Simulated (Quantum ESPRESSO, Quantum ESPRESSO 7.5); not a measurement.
**2H-MoSe2, 2 layers, AA' stacking against a metal electrode: a series in the charge of the slab**

Wanted: a table for 2H-MoSe2, 2 layers, AA' stacking against a metal electrode against the charge of the slab, and what can be fitted to it.

Main program and level: Quantum ESPRESSO 7.5; plane-wave DFT, PBE, GBRV ultrasoft pseudopotentials (geometry by pw.x at PBE-D3(BJ), GBRV ultrasoft).

## 1. The starting structure

The cell holds 6 atoms: 4 Se and 2 Mo. Cell: a = 3.320 Å, b = 3.320 Å, c = 26.262 Å, α = 90.0°, β = 90.0°, γ = 120.0°. It derives from MoSe2. Vacuum lies along c.

Set-up: The slab is relaxed neutral under PBE-D3(BJ), then held. ESM with bc3: vacuum below and a metal electrode about 6 Å above the top atoms. Fermi-Dirac smearing of 0.004 Ry and a dense mesh. Charges are set per cell from the starting area.

Members 2, 3, 4.5, 6, 7 and 8 took the same steps and show in the table alone.

## 2. Relaxing cell and ions of the reference

What the set-up leaves free in this member is relaxed.

Input file ref.relax.in:

```
&control
  prefix = 'ref.relax'
  outdir = './out'
  pseudo_dir = './pseudo'
  nstep = 80
  forc_conv_thr = 0.0004
  calculation = 'vc-relax'
  etot_conv_thr = 1e-06
/
&system
  ibrav = 0
  nat = 6
  ntyp = 2
  ecutwfc = 50
  ecutrho = 250
  vdw_corr = 'grimme-d3'
  dftd3_version = 4
  occupations = 'smearing'
  smearing = 'fd'
  degauss = 0.004
/
&electrons
  conv_thr = 1e-09
  mixing_beta = 0.4
  electron_maxstep = 120
  mixing_mode = 'plain'
/
&ions
/
&cell
  cell_dofree = '2Dxy'
  press_conv_thr = 0.3
/
ATOMIC_SPECIES
  Se  78.9710  se_pbe_v1.uspp.F.UPF
  Mo  95.9500  mo_pbe_v1.uspp.F.UPF
CELL_PARAMETERS angstrom
  3.32000000000000 0.00000000000000 0.00000000000000
  -1.66000000000000 2.87520434056434 0.00000000000000
  0.00000000000000 0.00000000000000 26.26212734710064
ATOMIC_POSITIONS crystal
  Se  0.333333333300 0.666666666700 0.304621171555
  Mo  0.000000000000 0.000000000000 0.371848468622
  Se  0.333333333300 0.666666666700 0.439075765689
  Se  0.000000000000 0.000000000000 0.560924234311
  Mo  0.333333333300 0.666666666700 0.628151531378
  Se  0.000000000000 0.000000000000 0.695378828445
K_POINTS automatic
  12 12 1 0 0 0
```

Launch:

```console
$ OMP_NUM_THREADS=1 mpirun -n 4 pw.x -nk 4 -in ref.relax.in > ref.relax.out
```

What it wrote:

```text
Program PWSCF v.7.5 starts
[citation notice left out]

     Parallel version (MPI & OpenMP), running on       4 processor cores
     Number of MPI processes:                 4
     Threads/MPI process:                     1

     MPI processes distributed on     1 nodes
[...]
Current dimensions of program PWSCF are:
     Max number of different atomic species (ntypx) = 10
     Max number of k-points (npk) =  40000
     Max angular momentum in pseudopotentials (lmaxx) =  4
     Message from routine setup:
     using ibrav=0 with symmetry is DISCOURAGED, use correct ibrav instead

     K-points division:     npool     =       4
     Subspace diagonalization in iterative solution of the eigenvalue problem:
     a serial algorithm will be used

     G-vector sticks info
     --------------------
     sticks:   dense  smooth     PW     G-vecs:    dense   smooth      PW
     Sum         673     547    163               113001    80749   13329

     Using Slab Decomposition

     bravais-lattice index     =            0
     lattice parameter (alat)  =       6.2739  a.u.
     unit-cell volume          =    1691.7388 (a.u.)^3
     number of atoms/cell      =            6
     number of atomic types    =            2
     number of electrons       =        52.00
     number of Kohn-Sham states=           31
     kinetic-energy cutoff     =      50.0000  Ry
     charge density cutoff     =     250.0000  Ry
     scf convergence threshold =      1.0E-09
     mixing beta               =       0.4000
     number of iterations used =            8  plain     mixing
     energy convergence thresh.=      1.0E-06
     force convergence thresh. =      4.0E-04
     press convergence thresh. =      3.0E-01
     Exchange-correlation= SLA  PW   PBE  PBE
                           (   1   4   3   4   0   0   0)
     nstep                     =           80

     celldm(1)=   6.273891  celldm(2)=   0.000000  celldm(3)=   0.000000
     celldm(4)=   0.000000  celldm(5)=   0.000000  celldm(6)=   0.000000

     crystal axes: (cart. coord. in units of alat)
               a(1) = (   1.000000   0.000000   0.000000 )
               a(2) = (  -0.500000   0.866025   0.000000 )
               a(3) = (   0.000000   0.000000   7.910279 )

     reciprocal axes: (cart. coord. in units 2 pi/alat)
               b(1) = (  1.000000  0.577350 -0.000000 )
               b(2) = (  0.000000  1.154701  0.000000 )
               b(3) = (  0.000000 -0.000000  0.126418 )

     PseudoPot. # 1 for Se read from file:
     ./pseudo/se_pbe_v1.uspp.F.UPF
     Pseudo is Ultrasoft + core correction, Zval =  6.0
     Generated by new atomic code, or converted to UPF format
     Using radial grid of  877 points,  6 beta functions with:
                l(1) =   0
                l(2) =   0
                l(3) =   1
                l(4) =   1
                l(5) =   2
                l(6) =   2
     Q(r) pseudized with  8 coefficients,  rinner =    1.300   1.300   1.300
                                                       1.300   1.300

     PseudoPot. # 2 for Mo read from file:
     ./pseudo/mo_pbe_v1.uspp.F.UPF
     Pseudo is Ultrasoft + core correction, Zval = 14.0
     Generated by new atomic code, or converted to UPF format
     Using radial grid of  889 points,  6 beta functions with:
                l(1) =   0
                l(2) =   0
                l(3) =   1
                l(4) =   1
                l(5) =   2
                l(6) =   2
     Q(r) pseudized with  6 coefficients,  rinner =    1.000   1.000   1.000
                                                       1.000   1.000

     atomic species   valence    mass     pseudopotential
     Se                6.00    78.97100     Se( 1.00)
     Mo               14.00    95.95000     Mo( 1.00)

     12 Sym. Ops., with inversion, found ( 6 have fractional translation)

   Cartesian axes

     site n.     atom                  positions (alat units)
         1        Se     tau(   1) = (  -0.0000000   0.5773503   2.4096386  )
         2        Mo     tau(   2) = (   0.0000000   0.0000000   2.9414253  )
         3        Se     tau(   3) = (  -0.0000000   0.5773503   3.4732119  )
         4        Se     tau(   4) = (   0.0000000   0.0000000   4.4370674  )
         5        Mo     tau(   5) = (  -0.0000000   0.5773503   4.9688541  )
         6        Se     tau(   6) = (   0.0000000   0.0000000   5.5006408  )

     --------------------------------------------
     DFT-D3 Dispersion Correction (3-body terms):
     --------------------------------------------
       Reference C6 values for interpolation:

         atom   Coordination number   C6
         Se         0.000           427.35
         Se         0.990           427.57
         Se         1.981           421.05
         Mo         0.000          1691.79
         Mo         1.942          1004.01
         Mo        11.056           674.22

       Values used:

         atom   Coordination number  R0_AB[au]  C6      C8
         Se         3.819            3.332    421.05  29958.36
         Mo         8.787            3.547    674.22  77634.20
         Se         3.926            3.332    421.05  29958.36
         Se         3.926            3.332    421.05  29958.36
         Mo         8.787            3.547    674.22  77634.20
         Se         3.819            3.332    421.05  29958.36

         Molecular C6 ( Ry / a.u.^6 ) =     17945.55

     number of k points=    19  Fermi-Dirac smearing, width (Ry)=  0.0040
                       cart. coord. in units 2pi/alat
        k(    1) = (   0.0000000   0.0000000   0.0000000), wk =   0.0138889
        k(    2) = (   0.0000000   0.0962250   0.0000000), wk =   0.0833333
        k(    3) = (   0.0000000   0.1924501   0.0000000), wk =   0.0833333
        k(    4) = (   0.0000000   0.2886751   0.0000000), wk =   0.0833333
        k(    5) = (   0.0000000   0.3849002   0.0000000), wk =   0.0833333
        k(    6) = (   0.0000000   0.4811252   0.0000000), wk =   0.0833333
        k(    7) = (   0.0000000  -0.5773503   0.0000000), wk =   0.0416667
        k(    8) = (   0.0833333   0.1443376   0.0000000), wk =   0.0833333
        k(    9) = (   0.0833333   0.2405626   0.0000000), wk =   0.1666667
        k(   10) = (   0.0833333   0.3367877   0.0000000), wk =   0.1666667
[...]
k(   19) = (   0.3333333   0.5773503   0.0000000), wk =   0.0277778

     Dense  grid:   113001 G-vectors     FFT dimensions: (  36,  36, 250)

     Smooth grid:    80749 G-vectors     FFT dimensions: (  30,  30, 225)

[...]
hartree contribution      =    1262.03401598 Ry
     xc contribution           =    -157.61163180 Ry
     ewald contribution        =     951.10588123 Ry
     DFT-D3 Dispersion         =      -0.16746292 Ry

     convergence has been achieved in  11 iterations

     negative rho (up, down):  2.553E-03 0.000E+00

     Forces acting on atoms (cartesian axes, Ry/au):

     atom    1 type  1   force =     0.00000000    0.00000000    0.01730484
     atom    2 type  2   force =    -0.00000000   -0.00000000    0.00126862
     atom    3 type  1   force =     0.00000000    0.00000000   -0.01533911
     atom    4 type  1   force =    -0.00000000   -0.00000000    0.01533911
     atom    5 type  2   force =    -0.00000000   -0.00000000   -0.00126862
     atom    6 type  1   force =     0.00000000    0.00000000   -0.01730484

     Total force =     0.032752     Total SCF correction =     0.000082

     Computing stress (Cartesian axis) and pressure

     negative rho (up, down):  2.553E-03 0.000E+00
          total   stress  (Ry/bohr**3)                   (kbar)     P=      -12.25
  -0.00004847   0.00000000   0.00000000           -7.13        0.00        0.00
  -0.00000000  -0.00004847   0.00000000           -0.00       -7.13        0.00
  -0.00000000  -0.00000000  -0.00015297           -0.00       -0.00      -22.50

     Energy error            =      8.8E-03 Ry
     Gradient error          =      1.7E-02 Ry/Bohr
     Cell gradient error     =      7.1E+00 kbar

     number of scf cycles    =   3
     number of bfgs steps    =   2

     enthalpy           old  =    -453.5461577891 Ry
     enthalpy           new  =    -453.5549386187 Ry

     CASE: enthalpy          _new < enthalpy          _old

     new trust radius        =       0.0455310455 bohr
     new conv_thr            =       0.0000000004 Ry

     new unit-cell volume =   1641.55754 a.u.^3 (   243.25373 Ang^3 )
     density =      3.46632 g/cm^3

CELL_PARAMETERS (angstrom)
   3.270389559  -0.000000000   0.000000000
  -1.635194780   2.832240439   0.000000000
   0.000000000   0.000000000  26.262127347

ATOMIC_POSITIONS (crystal)
Se               0.3333333333        0.6666666667        0.3079880763
Mo              -0.0000000000       -0.0000000000        0.3719238318
Se               0.3333333333        0.6666666667        0.4359050102
Se              -0.0000000000       -0.0000000000        0.5640949898
Mo               0.3333333333        0.6666666667        0.6280761682
Se              -0.0000000000       -0.0000000000        0.6920119237

[...]
NEW-OLD atomic charge density approx. for the potential
     New effective cutoffs (rho, wfc):  257.40   51.53

     negative rho (up, down):  2.496E-03 0.000E+00

     total cpu time spent up to now is      170.6 secs

     per-process dynamical memory:   126.5 Mb

[...]
!    total energy              =    -453.55651469 Ry
[...]
Total force =     0.003018     Total SCF correction =     0.000034
[...]
number of bfgs steps    =   3
[...]
new trust radius        =       0.0054678823 bohr
[...]
!    total energy              =    -453.55655815 Ry
[...]
Total force =     0.003330     Total SCF correction =     0.000004
[...]
number of bfgs steps    =   4
[...]
new trust radius        =       0.0084053124 bohr
[...]
!    total energy              =    -453.55660872 Ry
[...]
Total force =     0.004119     Total SCF correction =     0.000005
[...]
number of bfgs steps    =   5
[...]
new trust radius        =       0.0092458437 bohr
[...]
!    total energy              =    -453.55738583 Ry
[...]
Total force =     0.011121     Total SCF correction =     0.000030
[...]
number of bfgs steps    =  14
[...]
new trust radius        =       0.0952614541 bohr
[...]
Self-consistent Calculation

     iteration #  1     ecut=    50.00 Ry     beta= 0.40
     Davidson diagonalization with overlap
     ethr =  1.00E-06,  avg # of iterations = 11.2

     negative rho (up, down):  2.628E-03 0.000E+00

     total cpu time spent up to now is      768.6 secs

     total energy              =    -453.55678313 Ry
     estimated scf accuracy    <       0.00233500 Ry

[...]
iteration # 12     ecut=    50.00 Ry     beta= 0.40
[...]
negative rho (up, down):  2.602E-03 0.000E+00

[...]
End of self-consistent calculation

          k = 0.0000 0.0000 0.0000 ( 10053 PWs)   bands (ev):

   -58.4671 -58.4671 -32.6285 -32.6285 -32.4376 -32.4376 -32.4376 -32.4376
   -12.0492 -11.8890 -11.0395 -10.8178  -3.4815  -2.8858  -0.1278   0.2030
     0.2030   0.2115   0.2115   1.0374   1.2004   1.2004   1.2253   1.2253
     1.8855   2.5881   5.2462   5.2463   5.2913   5.2913   5.4791

          k =-0.0000 0.0972 0.0000 ( 10023 PWs)   bands (ev):

   -58.4655 -58.4655 -32.6247 -32.6246 -32.4560 -32.4560 -32.4418 -32.4418
   -11.9520 -11.7928 -10.9833 -10.7675  -3.3648  -2.7696  -0.2942  -0.0500
    -0.0350   0.2987   0.3107   0.5409   1.0391   1.0675   1.2555   1.5051
     1.8876   2.4805   5.0073   5.0120   5.1034   5.1691   5.2810

          k =-0.0000 0.1945 0.0000 ( 10050 PWs)   bands (ev):

   -58.4609 -58.4609 -32.6142 -32.6142 -32.5059 -32.5059 -32.4533 -32.4533
   -11.6733 -11.5178 -10.8222 -10.6239  -3.0517  -2.4653  -0.7158  -0.6577
    -0.6320  -0.1254   0.5630   0.5878   0.6603   0.6929   1.1544   1.5112
     1.7958   2.0762   4.3913   4.5936   4.7016   4.9456   4.9847

          k =-0.0000 0.2917 0.0000 ( 10078 PWs)   bands (ev):

   -58.4548 -58.4548 -32.5999 -32.5999 -32.5733 -32.5733 -32.4688 -32.4688
   -11.2535 -11.1072 -10.5808 -10.4120  -2.7024  -2.2001  -1.4414  -1.2879
    -1.1769  -0.8601   0.2238   0.2665   0.8118   0.9430   0.9839   1.1743
     1.5060   1.5762   4.0551   4.4252   4.5828   4.7160   4.8424

          k =-0.0000 0.3890 0.0000 ( 10094 PWs)   bands (ev):

   -58.4486 -58.4486 -32.6400 -32.6400 -32.5855 -32.5855 -32.4844 -32.4844
   -10.7697 -10.6423 -10.3066 -10.1792  -2.7829  -2.5484  -1.9921  -1.7399
    -1.5867  -1.2899  -0.1415  -0.0943   0.4902   0.7979   1.2758   1.3147
     1.3891   1.3969   4.1645   4.3537   4.4509   4.5169   5.2347

          k =-0.0000 0.4862 0.0000 ( 10098 PWs)   bands (ev):

   -58.4440 -58.4440 -32.6883 -32.6883 -32.5750 -32.5750 -32.4957 -32.4957
   -10.3508 -10.2545 -10.0751  -9.9971  -3.2666  -3.0961  -2.4174  -2.2694
    -1.6664  -1.3188  -0.3797  -0.3297   0.3470   0.5613   1.4147   1.5361
     1.5653   1.6786   4.2930   4.3415   4.4649   4.7042   5.5602

[...]
the Fermi energy is     3.1314 ev

!    total energy              =    -453.55761141 Ry
     estimated scf accuracy    <          4.9E-11 Ry
     smearing contrib. (-TS)   =      -0.00000013 Ry
     internal energy E=F+TS    =    -453.55761128 Ry

     The total energy is F=E-TS. E is the sum of the following terms:
     one-electron contribution =   -2658.64792534 Ry
     hartree contribution      =    1336.82276742 Ry
     xc contribution           =    -157.72909123 Ry
     ewald contribution        =    1026.16818493 Ry
     DFT-D3 Dispersion         =      -0.17154707 Ry

     convergence has been achieved in  12 iterations

     negative rho (up, down):  2.602E-03 0.000E+00

     Forces acting on atoms (cartesian axes, Ry/au):

     atom    1 type  1   force =    -0.00000000   -0.00000000   -0.00557359
     atom    2 type  2   force =     0.00000000   -0.00000000    0.00059481
     atom    3 type  1   force =     0.00000000    0.00000000    0.00551153
     atom    4 type  1   force =     0.00000000    0.00000000   -0.00551153
     atom    5 type  2   force =     0.00000000    0.
```

Elapsed: 18 min, on 4 MPI ranks of Arm Neoverse V1, shared host; peak memory 1 GiB.

Relaxation path:

| step | energy less that of the first step (eV) | largest force (eV/Å) | volume (Å³) |
| --- | --- | --- | --- |
| 1 | 0.0000 | 1.4883 | 250.69 |
| 2 | -0.1956 | 1.0164 | 247.88 |
| 3 | -0.3150 | 0.4449 | 244.99 |
| 4 | -0.3365 | 0.0411 | 243.25 |
| 5 | -0.3371 | 0.0519 | 243.58 |
| 6 | -0.3378 | 0.0688 | 244.09 |
| 7 | -0.3385 | 0.0628 | 244.64 |
| 8 | -0.3390 | 0.0345 | 245.19 |
| 9 | -0.3393 | 0.0456 | 245.32 |
| 10 | -0.3397 | 0.0624 | 245.38 |
| 11 | -0.3403 | 0.0807 | 245.43 |
| 12 | -0.3413 | 0.1001 | 245.47 |
| 13 | -0.3429 | 0.1206 | 245.51 |
| 14 | -0.3452 | 0.1392 | 245.52 |
| 15 | -0.3483 | 0.1513 | 245.51 |
| 16 | -0.3514 | 0.1433 | 245.46 |
| 17 | -0.3526 | 0.1112 | 245.27 |
| 18 | -0.3540 | 0.0118 | 244.88 |
| 19 | -0.3540 | 0.0013 | 244.93 |
| 20 | -0.3540 | 0.0001 | 244.97 |
| 21 | -0.3532 | 0.0006 | 244.97 |

| cell as run | before | after | change |
| --- | --- | --- | --- |
| a (Å) | 3.320 | 3.282 | -1.1 % |
| b (Å) | 3.320 | 3.282 | -1.1 % |

The atoms that moved most (Å, along periodic axes as changes of fractional coordinates times the final cell, across vacuum about the mean position):

| atom | dx | dy | dz | length |
| --- | --- | --- | --- | --- |
| Se1 | 0.000 | 0.000 | 0.242 | 0.242 |
| Se6 | 0.000 | 0.000 | -0.242 | 0.242 |
| Mo5 | 0.000 | 0.000 | -0.150 | 0.150 |
| Mo2 | 0.000 | 0.000 | 0.150 | 0.150 |
| Se4 | 0.000 | 0.000 | -0.059 | 0.059 |
| Se3 | 0.000 | 0.000 | 0.059 | 0.059 |

Final coordinates:

```cif
data_structure
_symmetry_space_group_name_H-M 'P 1'
_symmetry_Int_Tables_number 1
_cell_length_a 3.2819
_cell_length_b 3.2819
_cell_length_c 26.2621
_cell_angle_alpha 90.000
_cell_angle_beta 90.000
_cell_angle_gamma 120.000
_cell_volume 244.97
loop_
_atom_site_label
_atom_site_type_symbol
_atom_site_fract_x
_atom_site_fract_y
_atom_site_fract_z
_atom_site_occupancy
Se1 Se 0.33333 0.66667 0.31384 1
Mo2 Mo 0.00000 0.00000 0.37758 1
Se3 Se 0.33333 0.66667 0.44132 1
Se4 Se 0.00000 0.00000 0.55868 1
Mo5 Mo 0.33333 0.66667 0.62242 1
Se6 Se 0.00000 0.00000 0.68616 1
```

 The last row is no step: it is a fresh SCF in the final cell with a new plane-wave basis, +1 meV from the row before.

This step gave:

```
free energy  : -6170.9675 eV
Fermi energy : 3.134 eV
```

(Continued in part 2 of 3.)

[Logs are printed without paths, hosts, clocks, repeated set-up lines and the standing remarks that a program may print on its own settings, such as how far it seeks lower states.]

[Hosts, paths, dates, database ids (printed as entryN), source tags and the programs' standing remarks are cut or masked in the printed files.]

[Maps of the electrostatic potential energy from the unnamed code leave out the sawtooth potential of an applied field or a dipole correction, so their vacuum need not be flat; planar profiles and work functions include it.]
